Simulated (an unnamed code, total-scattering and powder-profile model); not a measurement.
# Cell from a noisy scan: BeCu2O2

Simulated profile: kinematic lines, pseudo-Voigt shape with a Gaussian part from the instrument and a Lorentzian part 0.9λ/(D cos θ) + 4ε tan θ from the sample; no absorption or asymmetry.

Set-up: Cu Kα1+Kα2 X-rays, λ = 1.5406 Å (Kα1); 5° to 55° in steps of 0.01°; instrument width H² = U tan²θ + V tan θ + W with U = 0.00536, V = -0.00451, W = 0.00363 deg²; strongest peak 3000 counts, Poisson noise, background 0.5 % of it at low angle. The phase is pure BeCu2O2. The structure is made up (other elements in a known structure type) and was relaxed with DFT (PBEsol) in that symmetry; it need not be stable. Peaks picked from the smoothed scan:

```tsv
2θ (°)	height	FWHM (°)
15.037	100.0	0.097
30.349	1.0	0.132
32.000	8.8	0.128
32.717	28.4	0.143
38.160	32.2	0.051
38.350	39.4	0.108
39.982	32.5	0.088
40.084	18.6	0.041
40.238	19.2	0.067
42.555	2.1	0.067
46.203	15.3	0.084
46.326	8.4	0.050
48.996	24.4	0.085
49.116	13.2	0.049
51.039	18.2	0.080
51.178	9.6	0.043
51.483	15.7	0.077
51.614	9.2	0.062
53.527	5.9	0.087
53.660	3.2	0.047
```

Picked widths are read at half the prominence, so those of peaks with close neighbours or at the end of the range are artefacts. Some picked peaks are Kα2 partners.

**Task.** Index the well-separated peaks and refine the cell.

On monoclinic axes (1/d² = h²a*² + k²b*² + l²c*² + 2hl a*c* cos β*) the peaks free of neighbours at other d are 15.037° = 001, 32.000° = 110, 32.717° = 1 1 -1, 42.555° = 2 0 -2, 46.203° = 003, 48.996° = 112, 51.039° = 020, 53.527° = 021. Least squares on the picked positions gives a = 4.7047 Å, b = 3.5757 Å, c = 6.1859 Å, β = 107.81°, r.m.s. 0.0035° in 2θ. The other picked peaks are weak, overlap or lie at the end of the range, and are left out of the fit. Where Kα1 and Kα2 aren't resolved the maximum lies above the Kα1 position, which biases the cell low.

The simulation used a = 4.7047 Å, b = 3.5758 Å, c = 6.1863 Å, β = 107.82° in Cm, with crystallites of 200 nm; 16 lines above 0.2 % of the strongest lie in the range and 20 maxima were picked. The fitted edges miss the true ones by up to 0.0004 Å.

All indices obey h+k=2n, so the lattice is C-centred (C). The space group sets no further condition on zones or rows. Absences alone leave C2, Cm and C2/m; intensities must choose among them.

Measured cost: 3.7 min on 4 threads of Arm Neoverse V2, shared host (unnamed code, cell relaxation, PBEsol, spin-polarised, BeCu2O2, 5 atoms, k-mesh 9×9×5, cutoff 420 eV).

[Logs are printed without paths, hosts, clocks, repeated set-up lines and the standing remarks that a program may print on its own settings, such as how far it seeks lower states.]

[A formula made up here can match a known compound.]
